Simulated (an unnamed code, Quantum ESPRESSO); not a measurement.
## GaSb (001), zinc blende: biaxial strain and the free axis

A thin film takes the in-plane lattice of its substrate and is free along the normal. How do the free axis and the stress follow the misfit? The strained cell has c along the film normal; unstrained it is a = 4.3219 Å, b = 4.3219 Å, c = 6.1121 Å, α = 90.00°, β = 90.00°, γ = 90.00°, with 4 atoms.

Calculated with the unnamed code, PBEsol, PAW files of the set soft_1, cutoff 600 eV, Fermi–Dirac smearing 0.02 eV, k-mesh 7×7×5, no spin polarisation, no spin-orbit coupling.

Relaxed positions at 0 %:

```
atom       x       y       z
  Sb  0.5000  0.0000  0.7500
  Sb  0.0000  0.5000  0.2500
  Ga  0.0000  0.0000  0.0000
  Ga  0.5000  0.5000  0.5000
```

| ε∥ (%) | a (Å) | c (Å) | ε⊥ (%) | σ (GPa, tension positive) |
| --- | --- | --- | --- | --- |
| −3 | 4.1922 | 6.2668 | 2.531 | −2.92 |
| −2 | 4.2355 | 6.2131 | 1.652 | −1.90 |
| 0 | 4.3219 | 6.1050 | −0.116 | −0.09 |
| 1 | 4.3651 | 6.0494 | −1.025 | 0.68 |
| 2 | 4.4083 | 5.9924 | −1.959 | 1.44 |
| 3 | 4.4516 | 5.9345 | −2.906 | 2.14 |

**Question.** Fit both responses and give the free strain and the stress at −1 %, a row left out above.

Least squares with y = y0 + y1 ε + y2 ε² (ε in %) gives ε⊥ = −0.117 + (−0.9049) ε + (−0.0081) ε² and σ = −0.11 + (0.840) ε + (−0.031) ε² GPa. The linear terms put the ratio of free to applied strain at −0.905 and the biaxial modulus at 84 GPa.

At −1 % the free strain comes out as 0.780 %. The run itself gives 0.778 %, so the estimate misses by 0.002 %; the fitted rows themselves lie up to 0.009 % off the law.

The stress comes out as −0.98 GPa. The run itself gives −0.95 GPa, so the estimate misses by 0.03 GPa; the fitted rows themselves lie up to 0.02 GPa off the law.

For a cubic crystal strained in (001), ε⊥/ε∥ = −R with R = 2C12/C11, the modulus is C11 + C12 − 2C12²/C11 = C11(1 + R/2 − R²/2), so C11 = 81 GPa and C12 = 36 GPa.

The negative ε² term means that the crystal stiffens in compression and softens in tension.

The same fit over all rows at other levels or in other programs gives the strain ratio = −0.899 with PBEsol (Quantum ESPRESSO, GBRV), −0.906 with PBEsol (Quantum ESPRESSO, PseudoDojo) and −0.913 with LDA (Quantum ESPRESSO, GBRV).

Measured cost of this study's runs, whether or not they are used above (GaSb), on shared hosts:

| program | run | level | atoms | k-mesh | cutoff | hardware | runs | wall time |
| --- | --- | --- | --- | --- | --- | --- | --- | --- |
| unnamed code | cell relaxation | PBEsol | 2 | 8×8×8 | 600 eV | 8 threads of Arm Neoverse V1 | 1 | 3.9 s |
| unnamed code | cell relaxation | PBEsol | 4 | 7×7×5 | 600 eV | 8 threads of Arm Neoverse V1 | 1 | 9.4 s |
| unnamed code | cell relaxation and bands | PBEsol | 4 | 7×7×5 | 600 eV | 8 threads of Arm Neoverse V1 | 6 | 15 to 17 s each |

[Logs are printed without paths, hosts, clocks, repeated set-up lines and the standing remarks that a program may print on its own settings, such as how far it seeks lower states.]

[This study's Quantum ESPRESSO runs used version 7.5.]
